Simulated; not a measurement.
# RbZnH3 (model cell, started as cubic perovskite with Zn in the octahedra), mode at Γ of 183.1i cm⁻¹, pattern of space group no. 100: energy from the parent against largest atomic shift, fitted and tested on a withheld row

System: RbZnH3 (model cell, started as cubic perovskite with Zn in the octahedra), mode at Γ of 183.1i cm⁻¹, pattern of space group no. 100, 2 Rb, 2 Zn and 6 H in the cell. Cell as run: a = 5.632, b = 5.632, c = 3.938 Å, angles 90.0, 90.0, 90.0°, 10 atoms. From the study “RbZnH3 in P4/mbm, a phase reached by a soft mode: following an unstable mode”.

Method: DFT PBEsol, scalar-relativistic, plane waves, PAW; PAW set soft_1. Settings shared by all rows: cutoff 420 eV. How so shallow a well moves with the k mesh was not tested. Each path keeps the symmetry of its pattern, so a lower phase may lie along a pattern not tried. The starting cell was built on a prototype and not taken from a measurement, so the phase need not exist.

The table, with one value held back:

| largest atomic shift (Å) | energy from the parent (meV/atom) |
| --- | --- |
| 0 | 0.00 |
| 0.04 | -0.10 |
| 0.08 | -0.33 |
| 0.14 | -0.55 |
| 0.22 | ? |
| 0.32 | 12.53 |

Q: Choose a law, fit it, and give the withheld energy from the parent (largest atomic shift = 0.22 Å).

**Law.** Measured from the parent, where it is zero, the energy is expanded in even powers of the amplitude, as for a mode whose two signs are alike. In symbols, E = c2 u² + c4 u⁴ + c6 u⁶, with energy from the parent in meV/atom.

**Fit.** Least squares on 4 rows gives c2 = -63.2176, c4 = 1789.69 and c6 = 220.974.

| largest atomic shift (Å) | computed | fit | computed − fit |
| --- | --- | --- | --- |
| 0.04 | -0.10 | -0.097 | -0.003 |
| 0.08 | -0.33 | -0.331 | 0.001 |
| 0.14 | -0.55 | -0.550 | 0.000 |
| 0.32 | 12.53 | 12.530 | 0.000 |

The quadratic term is negative, so the parent is unstable along this mode; the fit's minimum lies at u = 0.133 Å, 0.557 meV/atom down.

**Prediction.** At largest atomic shift = 0.22 Å the law predicts 1.158 meV/atom. The computed value is 1.13 meV/atom, 0.028 below the prediction. The row lies between fitted rows, so this is an interpolation.

Wall times in the study that this comes from, which may hold more runs than are used here (PBEsol, RbZnH3, cutoff 420 eV), all on 8 threads of Intel Xeon at 2.80GHz (Skylake/Cascade Lake), shared host:

| run | atoms | k-mesh | q-mesh | runs | wall time |
| --- | --- | --- | --- | --- | --- |
| SCF | 5 | 4×4×4 | – | 1 | 0.46 s |
| cell relaxation | 5 | 10×10×10 | – | 2 | 1.4 to 4.3 s each |
| cell relaxation | 5 | 12×12×12 | – | 1 | 1.9 s |
| DFPT phonons | 5 | 12×12×12 | – | 1 | 18 s |
| DFPT phonons | 5 | 12×12×12 | 4×4×4 | 1 | 6.7 min |
| SCF | 10 | 10×8×8 | – | 7 | 2.7 to 2.8 s each |
| cell relaxation | 10 | 10×8×8 | – | 1 | 17 s |
| cell relaxation | 10 | 6×6×8 | – | 1 | 4.8 s |
| DFPT phonons | 10 | 6×6×8 | – | 1 | 88 s |
| SCF | 20 | 8×8×8 | – | 7 | 7.7 to 9.7 s each |
| cell relaxation | 20 | 8×8×8 | – | 1 | 63 s |
| SCF | 10 | 6×6×8 | – | 6 | 1.9 to 2.9 s each |

[Hosts, paths, dates, database ids (printed as entryN), source tags and the programs' standing remarks are cut or masked in the printed files.]
